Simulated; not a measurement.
## NbW5 (W on 83 % of the Nb sites, one arrangement): spectral function in the small cell's zone

Wanted: the spectral function A(k,E) of NbW5 (W on 83 % of the Nb sites, one arrangement) along the parent's path. Spin–orbit coupling is left out of the bands unless a step names it.

Calculated with an electronic-structure code; DFT, PBEsol, plane-wave PAW, default files, scalar-relativistic.

The structure was built from a prototype and need not be the compound's stable phase.

**1. Set-up**

It takes space group C2/m (No. 12, monoclinic). Conventional cell: a = 12.579 Å, b = 2.886 Å, c = 5.772 Å, α = 90.00°, β = 103.26°, γ = 90.00°. Nearest to W lie 2 Nb at 2.89 Å and 10 W at 2.89 Å. Nearest to W lie 10 W at 2.89 Å and 2 Nb at 2.89 Å. Nearest to Nb lie 10 W at 2.89 Å and 2 Nb at 2.89 Å. Nearest to W lie 10 W at 2.89 Å and 2 Nb at 2.89 Å. It derives from Nb. How the cell was made: substitutional alloy; site: Nb; solute: W; fraction 0.8333; sites picked by the rule 'random', which a small cell need not show; lattice typed at the start. Farther neighbours are not listed.

**2. Relaxing the atoms**

Atoms near a foreign or missing neighbour move off the ideal sites, so they are relaxed first.

File input.yaml:

```yaml
crystal:
  lattice:
    - [-4.08125, 0.0, 4.08125]
    - [-4.08125, 0.0, -4.08125]
    - [-2.040625, -6.121875, 0.0]
  atoms:
    - { symbol: W, position: [0.3333333333, 0.8333333333, 0.6666666667] }
    - { symbol: W, position: [0.1666666667, 0.6666666667, 0.3333333333] }
    - { symbol: Nb, position: [0.0, 0.5, 0.0] }
    - { symbol: W, position: [0.3333333333, 0.3333333333, 0.6666666667] }
    - { symbol: W, position: [0.1666666667, 0.1666666667, 0.3333333333] }
    - { symbol: W, position: [0.0, 0.0, 0.0] }
    - { symbol: W, position: [0.8333333333, 0.8333333333, 0.6666666667] }
    - { symbol: W, position: [0.6666666667, 0.6666666667, 0.3333333333] }
    - { symbol: Nb, position: [0.5, 0.5, 0.0] }
    - { symbol: W, position: [0.8333333333, 0.3333333333, 0.6666666667] }
    - { symbol: W, position: [0.6666666667, 0.1666666667, 0.3333333333] }
    - { symbol: W, position: [0.5, 0.0, 0.0] }
kpoints:
  mp_grid: { grid: [6, 6, 6] }
scf:
  occupations: { method: fermi_dirac, width: 0.05 }
  n_extra_bands: 14
hamiltonian:
  xc: pbesol
  pseudopotentials: { kind: paw }
output:
  forces: true
relax:
  f_tol: 0.04
  max_steps: 40
```

Command:

```sh
$ dft run input.yaml --threads 4 --pin off --max-ram 12288MiB --backend cpu --events-out ev --progress --plain --runs-dir out
```

Numbers of over 12 decimals in the logs are rounded to 6 here.

The program printed:

```text
scf.n_extra_bands = 14 over 83 filled bands (N_el = 166.0): the run solves 97 bands
Engine: dft, aarch64-unknown-linux-gnu
Pseudopotentials: kind: paw
Pseudopotential: W, paw, valence charge 14, recommended cutoff 420 eV (normal), W.paw
Pseudopotential: Nb, paw, valence charge 13, recommended cutoff 420 eV (normal), Nb.paw
Functional definition: PBEsol
  exchange = pbesol_x
  correlation = pbesol_c
Crystal: 12 atoms, lattice volume = 203.939 Å³
Basis set: ecut = 420 eV, 3967 PW (Γ), exchange–correlation on 80×80×90 points (8 copies of the dense FFT grid, shifted against one another)
Bands: 97, of which v1, the nominal top of the filled ones, is band 83 counted from 1 (82 counted from 0)
Symmetry: 4 space group operations
Space group: C2/m (ITA 12), of the structure as read, at distance tolerance 5.9e-5 Å
k-points: 112 of 216
Non-local potential: W, projectors of the file, l = 0: 3, l = 1: 2, l = 2: 2, l = 3: 1
Non-local potential: Nb, projectors of the file, l = 0: 3, l = 1: 2, l = 2: 2, l = 3: 1
PAW form: soft (Blöchl's): semilocal exchange-correlation on the pseudo side does not see the compensation charge
PAW frozen core: W, regenerated for the run's functional, and the local potential with it (the file was generated under x = pbe(κ = 0.804, μ = 0.219515), c = pbe(β = 0.066725))
PAW frozen core: Nb, regenerated for the run's functional, and the local potential with it (the file was generated under x = pbe(κ = 0.804, μ = 0.219515), c = pbe(β = 0.066725))
PAW one-centre angular grid: W, 590 points (default); XC on 64 Gauss nodes
PAW one-centre angular grid: Nb, 590 points (default); XC on 64 Gauss nodes
Initial density: superposition of atomic densities (neutral atoms: chi_scale 0, normalization atom), corrected by the library's trained network
Initial wavefunctions: pseudopotential atomic-orbital guess
Functional: x = pbesol(κ = 0.804, μ = 0.123457), c = pbesol(β = 0.046)
SCF iter   1: F=—  HF=-111550.306423 eV  |F-HF|=—  |Δ(HF+E_count)|=         —  Δρ=5.36e-3  dr2=1.67e-1  ethr=1.77e-3  ⟨swp⟩=5.0  Hψ=39811  notcnv=0  defer=12
preconditioner: auto → Kerker (q_TF=auto, 2.636 Å⁻¹)  [metal: Δε(μ)=0.001 eV  Ē_g=3.812 eV  σ=0.050 eV  W_gap=0.00  n_scr=66 (ndim 8)  ℏωp=21.8 eV  f_vac=0.000  D(μ)=17.03/eV (n_scr^D=196)]
SCF iter   2: F=—  HF=-111550.291864 eV  |F-HF|=—  |Δ(HF+E_count)|=   1.46e-2  Δρ=2.67e-3  dr2=3.59e-2  ethr=1.00e-4  ⟨swp⟩=1.0  Hψ=12547  notcnv=0  defer=40
SCF iter   3: F=—  HF=-111550.288522 eV  |F-HF|=—  |Δ(HF+E_count)|=   3.34e-3  Δρ=3.97e-4  dr2=2.54e-4  ethr=2.16e-5  ⟨swp⟩=2.0  Hψ=12431  notcnv=0  defer=40
iter 4 did not close the SCF: its close was put off for the readings that it lacked (scf_convergence_deferred on its scf_iter line)
SCF iter   4: F=-111550.288474 eV  HF=-111550.288485 eV  |F-HF|=1.14e-5  |Δ(HF+E_count)|=   3.73e-5  Δρ=6.17e-5  dr2=1.53e-5  ethr=1.53e-7  ⟨swp⟩=2.0  Hψ=15031  notcnv=0  defer=40
iter 5 did not close the SCF: its close was put off for the readings that it lacked (scf_convergence_deferred on its scf_iter line)
SCF iter   5: F=-111550.288483 eV  HF=-111550.288483 eV  |F-HF|=3.85e-7  |Δ(HF+E_count)|=   2.27e-6  Δρ=1.58e-5  dr2=6.45e-7  ethr=9.22e-9  ⟨swp⟩=2.0  Hψ=14208  notcnv=0  defer=40
SCF iter   6: F=-111550.288483 eV  HF=-111550.288483 eV  |F-HF|=9.62e-9  |Δ(HF+E_count)|=   1.53e-7  Δρ=3.08e-6  dr2=2.09e-8  ethr=3.88e-10  ⟨swp⟩=1.1  Hψ=25987  notcnv=0
SCF 1 converged in 6 iterations: F = -111550.288483 eV  dr2 = 2.09e-8
  greatest PAW one-centre occupation: 1.000 electrons in one spin orbital (limit 2), on the W atom at site 11 (counted from 0), in its partial waves of l = 0
relax step   1: F+E_penalty+E_count = -111550.28848277 eV  Δ(F+E_penalty+E_count) = +0.000e0 eV  max|allowed force component| = 5.703e-1 eV/Å  Δτ_max = 0.0000 Å  (6 SCF iters, dr2 threshold 4.00e-5 eV, accepted)
Initial density: handed on by an earlier stage of this run
Initial wavefunctions: those handed on with the density
SCF iter   1: F=—  HF=-111550.503318 eV  |F-HF|=—  |Δ(HF+E_count)|=         —  Δρ=2.60e-2  dr2=6.58e0  ethr=3.10e-3  ⟨swp⟩=5.2  Hψ=24964  notcnv=0  defer=20
preconditioner: auto → Kerker (q_TF=auto, 2.636 Å⁻¹)  [metal: Δε(μ)=0.006 eV  Ē_g=3.908 eV  σ=0.050 eV  W_gap=0.03  n_scr=66 (ndim 8)  ℏωp=21.8 eV  f_vac=0.000  D(μ)=17.80/eV (n_scr^D=208)]
SCF iter   2: F=—  HF=-111550.108458 eV  |F-HF|=—  |Δ(HF+E_count)|=   3.95e-1  Δρ=1.33e-2  dr2=1.63e0  ethr=3.10e-3  ⟨swp⟩=1.0  Hψ=12545  notcnv=0  defer=41
SCF iter   3: F=—  HF=-111549.968168 eV  |F-HF|=—  |Δ(HF+E_count)|=   1.40e-1  Δρ=1.85e-3  dr2=6.86e-3  ethr=9.82e-4  ⟨swp⟩=2.4  Hψ=13509  notcnv=0  defer=171
SCF iter   4: F=—  HF=-111549.967058 eV  |F-HF|=—  |Δ(HF+E_count)|=   1.11e-3  Δρ=3.58e-4  dr2=4.48e-4  ethr=4.13e-6  ⟨swp⟩=2.0  Hψ=15425  notcnv=0  defer=198
iter 5 did not close the SCF: its close was put off for the readings that it lacked (scf_convergence_deferred on its scf_iter line)
SCF iter   5: F=-111549.967009 eV  HF=-111549.967016 eV  |F-HF|=6.79e-6  |Δ(HF+E_count)|=   4.19e-5  Δρ=6.85e-5  dr2=1.13e-5  ethr=2.70e-7  ⟨swp⟩=2.0  Hψ=14221  notcnv=0  defer=198
SCF iter   6: F=-111549.967014 eV  HF=-111549.967015 eV  |F-HF|=4.67e-7  |Δ(HF+E_count)|=   1.07e-6  Δρ=1.58e-5  dr2=7.44e-7  ethr=6.79e-9  ⟨swp⟩=2.3  Hψ=34842  notcnv=0
SCF 2 converged in 6 iterations: F = -111549.967014 eV  dr2 = 7.44e-7
relax step   2: F+E_penalty+E_count = -111549.96701436 eV  Δ(F+E_penalty+E_count) = +3.215e-1 eV  max|allowed force component| = 1.264e0 eV/Å  Δτ_max = 0.1481 Å  (6 SCF iters, dr2 threshold 2.03e-5 eV, rejected (line search))
iter 1 solved again at ethr=1.62e-3 eV; its pass at ethr=3.10e-3 eV (dr2=2.68e0 eV) is discarded
SCF iter   1: F=—  HF=-111550.635549 eV  |F-HF|=—  |Δ(HF+E_count)|=         —  Δρ=1.82e-2  dr2=2.66e0  ethr=1.62e-3  ⟨swp⟩=1.0  Hψ=36826  notcnv=0  defer=30
preconditioner: auto → Kerker (q_TF=auto, 2.636 Å⁻¹)  [metal: Δε(μ)=0.002 eV  Ē_g=3.825 eV  σ=0.050 eV  W_gap=0.01  n_scr=66 (ndim 8)  ℏωp=21.8 eV  f_vac=0.000  D(μ)=16.81/eV (n_scr^D=196)]
SCF iter   2: F=—  HF=-111550.455509 eV  |F-HF|=—  |Δ(HF+E_count)|=   1.80e-1  Δρ=9.26e-3  dr2=6.57e-1  ethr=1.61e-3  ⟨swp⟩=1.1  Hψ=10713  notcnv=0  defer=31
SCF iter   3: F=—  HF=-111550.388035 eV  |F-HF|=—  |Δ(HF+E_count)|=   6.75e-2  Δρ=1.40e-3  dr2=6.03e-3  ethr=3.96e-4  ⟨swp⟩=2.6  Hψ=14460  notcnv=0  defer=122
SCF iter   4: F=—  HF=-111550.386897 eV  |F-HF|=—  |Δ(HF+E_count)|=   1.14e-3  Δρ=2.15e-4  dr2=1.51e-4  ethr=3.63e-6  ⟨swp⟩=2.0  Hψ=14757  notcnv=0  defer=143
SCF iter   5: F=—  HF=-111550.386884 eV  |F-HF|=—  |Δ(HF+E_count)|=   1.30e-5  Δρ=5.02e-5  dr2=6.96e-6  ethr=9.11e-8  ⟨swp⟩=2.0  Hψ=14675  notcnv=0  defer=143
SCF iter   6: F=—  HF=-111550.386633 eV  |F-HF|=—  |Δ(HF+E_count)|=   2.51e-4  Δρ=9.32e-6  dr2=2.21e-7  ethr=4.19e-9  ⟨swp⟩=2.0  Hψ=14647  notcnv=0  defer=160
SCF iter   7: F=-111550.386633 eV  HF=-111550.386633 eV  |F-HF|=2.79e-9  |Δ(HF+E_count)|=   3.57e-8  Δρ=1.67e-6  dr2=5.84e-9  ethr=6.02e-11  ⟨swp⟩=4.0  Hψ=34112  notcnv=0
SCF 3 converged in 7 iterations: F = -111550.386633 eV  dr2 = 5.84e-9
relax step   3: F+E_penalty+E_count = -111550.38663300 eV  Δ(F+E_penalty+E_count) = -9.815e-2 eV  max|allowed force component| = 2.132e-1 eV/Å  Δτ_max = 0.0736 Å  (7 SCF iters, accepted)
[... from here on, the SCF cycles and remarks between the steps are left out ...]
relax step   4: F+E_penalty+E_count = -111550.40497639 eV  Δ(F+E_penalty+E_count) = -1.834e-2 eV  max|allowed force component| = 1.290e-1 eV/Å  Δτ_max = 0.0394 Å  (6 SCF iters, dr2 threshold 2.84e-6 eV, accepted)
relax step   5: F+E_penalty+E_count = -111550.41255029 eV  Δ(F+E_penalty+E_count) = -7.574e-3 eV  max|allowed force component| = 1.133e-1 eV/Å  Δτ_max = 0.0199 Å  (6 SCF iters, dr2 threshold 2.32e-6 eV, accepted)
relax step   6: F+E_penalty+E_count = -111550.42860265 eV  Δ(F+E_penalty+E_count) = -1.605e-2 eV  max|allowed force component| = 7.040e-2 eV/Å  Δτ_max = 0.0275 Å  (6 SCF iters, dr2 threshold 4.69e-6 eV, accepted)
relax step   7: F+E_penalty+E_count = -111550.57622299 eV  Δ(F+E_penalty+E_count) = -1.476e-1 eV  max|allowed force component| = 2.520e-1 eV/Å  Δτ_max = 0.1018 Å  (6 SCF iters, dr2 threshold 1.91e-6 eV, accepted)
relax step   8: F+E_penalty+E_count = -111550.94921114 eV  Δ(F+E_penalty+E_count) = -3.730e-1 eV  max|allowed force component| = 2.257e-1 eV/Å  Δτ_max = 0.1577 Å  (6 SCF iters, dr2 threshold 2.45e-5 eV, accepted)
relax step   9: F+E_penalty+E_count = -111550.83123353 eV  Δ(F+E_penalty+E_count) = +1.180e-1 eV  max|allowed force component| = 7.158e-1 eV/Å  Δτ_max = 0.1939 Å  (6 SCF iters, dr2 threshold 4.09e-5 eV, rejected (line search))
relax step  10: F+E_penalty+E_count = -111551.04292004 eV  Δ(F+E_penalty+E_count) = -9.371e-2 eV  max|allowed force component| = 1.942e-1 eV/Å  Δτ_max = 0.0970 Å  (6 SCF iters, accepted)
relax step  11: F+E_penalty+E_count = -111551.03952377 eV  Δ(F+E_penalty+E_count) = +3.396e-3 eV  max|allowed force component| = 1.399e-1 eV/Å  Δτ_max = 0.0383 Å  (6 SCF iters, dr2 threshold 2.79e-5 eV, rejected (line search))
relax step  12: F+E_penalty+E_count = -111551.05286243 eV  Δ(F+E_penalty+E_count) = -9.942e-3 eV  max|allowed force component| = 8.596e-2 eV/Å  Δτ_max = 0.0191 Å  (6 SCF iters, accepted)
SCF iter   1: F=—  HF=-111551.056427 eV  |F-HF|=—  |Δ(HF+E_count)|=         —  Δρ=1.42e-3  dr2=4.14e-3  ethr=2.77e-5  ⟨swp⟩=2.7  Hψ=19304  notcnv=0  defer=184
preconditioner: auto → Kerker (q_TF=auto, 2.636 Å⁻¹)  [metal: Δε(μ)=0.002 eV  Ē_g=4.113 eV  σ=0.050 eV  W_gap=0.01  n_scr=66 (ndim 8)  ℏωp=21.8 eV  f_vac=0.000  D(μ)=9.91/eV (n_scr^D=82)]
SCF iter   2: F=—  HF=-111551.056041 eV  |F-HF|=—  |Δ(HF+E_count)|=   3.87e-4  Δρ=8.21e-4  dr2=1.29e-3  ethr=2.50e-6  ⟨swp⟩=1.0  Hψ=12544  notcnv=0  defer=184
SCF iter   3: F=—  HF=-111551.055827 eV  |F-HF|=—  |Δ(HF+E_count)|=   2.13e-4  Δρ=8.54e-5  dr2=1.53e-5  ethr=7.77e-7  ⟨swp⟩=2.0  Hψ=13042  notcnv=0  defer=184
SCF iter   4: F=—  HF=-111551.055518 eV  |F-HF|=—  |Δ(HF+E_count)|=   3.09e-4  Δρ=1.62e-5  dr2=7.06e-7  ethr=9.23e-9  ⟨swp⟩=2.1  Hψ=16151  notcnv=0  defer=184
iter 5 did not close the SCF: its close was put off for the readings that it lacked (scf_convergence_deferred on its scf_iter line)
SCF iter   5: F=-111551.055518 eV  HF=-111551.055518 eV  |F-HF|=3.63e-8  |Δ(HF+E_count)|=   1.04e-7  Δρ=3.87e-6  dr2=5.14e-8  ethr=4.25e-10  ⟨swp⟩=2.0  Hψ=14753  notcnv=0  defer=184
SCF iter   6: F=-111551.055518 eV  HF=-111551.055518 eV  |F-HF|=1.31e-9  |Δ(HF+E_count)|=   9.68e-9  Δρ=8.94e-7  dr2=2.16e-9  ethr=3.09e-11  ⟨swp⟩=2.0  Hψ=33998  notcnv=0
SCF 13 converged in 6 iterations: F = -111551.055518 eV  dr2 = 2.16e-9
relax step  13: F+E_penalty+E_count = -111551.05551777 eV  Δ(F+E_penalty+E_count) = -2.655e-3 eV  max|allowed force component| = 2.276e-2 eV/Å  Δτ_max = 0.0155 Å  (6 SCF iters, accepted)
NSCF: frozen V_eff on 112 k-points
the search or the solves at the SCF's close seem to have found levels that the self-consistency loop had missed (the run counts 2). By its estimate they hold under 1e-12 electrons; where the run keeps them, the occupations were computed again with them
SCF converged after 6 iterations
Free energy (F): -111551.055518 eV
Harris-Foulkes:  -111551.055518 eV  (|F-HF|=1.31e-9)
Internal energy: -111550.973532 eV  (E = F + TS)
E sigma→0 (E₀):  -111551.014525 eV
Entropy (-TS):   -0.081986 eV (-6.832 meV/atom)
Fermi energy:    20.243495 eV
--- Per-component energies (eV) ---
  E_band       = -1168.999815
  E_kinetic    = 5275.364238
  E_local      = -7973.451860  (includes V_loc(G=0)·N_el)
  E_nonlocal   = 278.698537
  E_hartree    = 2769.498951
  E_xc         = -2992.440637
  E_vxc        = -2800.188409  (∫ρ·V_xc dr)
  E_paw        = -90395.807081  (= ΣΔE_a)
  E_vpaw       = -1488.419692  (= ΣTr[D̂ρ^β])
  E_aug_tail   = -0.000595  (compensation charges beyond the density's cutoff)
  E_ewald      = -18515.430425
  E_core_change = 2.595340  (= ΣΔE_core)
  E_smearing   = -0.081986  (= −TS)
  E_closure    = 0.000000  (closes the sum)
  Σ components = -111551.055518   (vs F -111551.055518, Δ=0.00e0)
--- Forces (eV/Å), atoms counted from 1 ---
  atom   1  W      0.00403269    -0.00787678    -0.00429995
  atom   2  W     -0.00138888    -0.00066601     0.02275881
  atom   3  Nb     0.00000000     0.00000000     0.00000000
  atom   4  W      0.00138888     0.00066601    -0.02275881
  atom   5  W     -0.00403269     0.00787678     0.00429995
  atom   6  W      0.00000000     0.00000000     0.00000000
  atom   7  W      0.00403269    -0.00787678    -0.00429995
  atom   8  W     -0.00138888    -0.00066601     0.02275881
  atom   9  Nb     0.00000000     0.00000000    -0.00000000
  atom  10  W      0.00138888     0.00066601    -0.02275881
  atom  11  W     -0.00403269     0.00787678     0.00429995
  atom  12  W      0.00000000     0.00000000     0.00000000
  max |Σ_I F_I| component: 8.67e-19 eV/Å
--- Band table (eV; the first three rows and the last of 112) ---
  k-point 0: bands = [... 79 lower, 20.0712, 20.0915, 20.4006, 20.4504, 20.6574, 20.7202, 20.8527, 20.9453, ... 10 higher]
  k-point 1: bands = [... 79 lower, 19.8781, 19.9693, 20.2168, 20.5537, 20.6725, 20.7767, 20.9433, 20.9741, ... 10 higher]
  k-point 2: bands = [... 79 lower, 19.8453, 20.0083, 20.2667, 20.5852, 20.6051, 20.7376, 20.8694, 21.0218, ... 10 higher]
  k-point 111: bands = [... 79 lower, 19.0806, 19.6881, 19.6881, 20.1940, 20.1940, 20.9385, 20.9385, 20.9756, ... 10 higher]
--- Relaxed structure (13 steps of the walk, 10 accepted, 0 SCFs on fresh bases) ---
  F+E_penalty+E_count = -111551.05551777 eV   max|allowed force component| = 2.276e-2 eV/Å
  atoms:
    - { symbol: W, position: [0.268647, 0.838990, 0.668568] }
    - { symbol: W, position: [0.097653, 0.672719, 0.335938] }
    - { symbol: Nb, position: [0.0, 0.5, 0] }
    - { symbol: W, position: [0.402347, 0.327281, 0.664062] }
    - { symbol: W, position: [0.231353, 0.161010, 0.331432] }
    - { symbol: W, position: [0, 0, 0] }
    - { symbol: W, position: [0.768647, 0.838990, 0.668568] }
    - { symbol: W, position: [0.597653, 0.672719, 0.335938] }
    - { symbol: Nb, position: [0.5, 0.5, 0] }
    - { symbol: W, position: [0.902347, 0.327281, 0.664062] }
    - { symbol: W, position: [0.731353, 0.161010, 0.331432] }
    - { symbol: W, position: [0.5, 0.0, 0] }
```

Run time: 4.7 min. Hardware: 4 threads of Arm Neoverse V2, shared host; peak memory 1.8 GiB; 19 min of CPU time.

Step by step:

```csv
step,energy less that of the first step (eV),largest force component (eV/Å)
1,0.0000,0.5703
2,0.3215,1.2641
3,-0.0982,0.2132
4,-0.1165,0.1290
5,-0.1241,0.1133
6,-0.1401,0.0704
7,-0.2877,0.2520
8,-0.6607,0.2257
9,-0.5428,0.7158
10,-0.7544,0.1942
11,-0.7510,0.1399
12,-0.7644,0.0860
13,-0.7670,0.0228
```

Relaxation steps 2, 9, 11 were tried and not accepted.

Forces are held to the 4 operations that the run works with; a distortion that breaks them can't arise in this run.

The atoms that moved most (Å):

```csv
atom,dx,dy,dz,length
W8,0.252,-0.016,-0.306,0.397
W4,-0.252,0.016,0.306,0.397
W2,0.252,-0.016,-0.306,0.397
W10,-0.252,0.016,0.306,0.397
W1,0.237,-0.012,-0.287,0.372
W7,0.237,-0.012,-0.287,0.372
W11,-0.237,0.012,0.287,0.372
W5,-0.237,0.012,0.287,0.372
```

Numbers from this step:

```yaml
free_energy: -111551.0555 eV
energy_at_zero_smearing: -111551.0145 eV
smearing_term_ts: 0.08199 eV
fermi_energy: 20.24 eV
symmetry_operations: 4
```

The relaxation ends 64 meV an atom lower, with a largest force component of 0.023 eV/Å.

(Part 1 of 2 ends here.)

[Logs are printed without paths, hosts, clocks, repeated set-up lines and the standing remarks that a program may print on its own settings, such as how far it seeks lower states.]

[Hosts, paths, dates, database ids (printed as entryN), source tags and the programs' standing remarks are cut or masked in the printed files.]

[Maps of the electrostatic potential energy from the program leave out the sawtooth potential of an applied field or a dipole correction, so their vacuum need not be flat; work functions include it.]
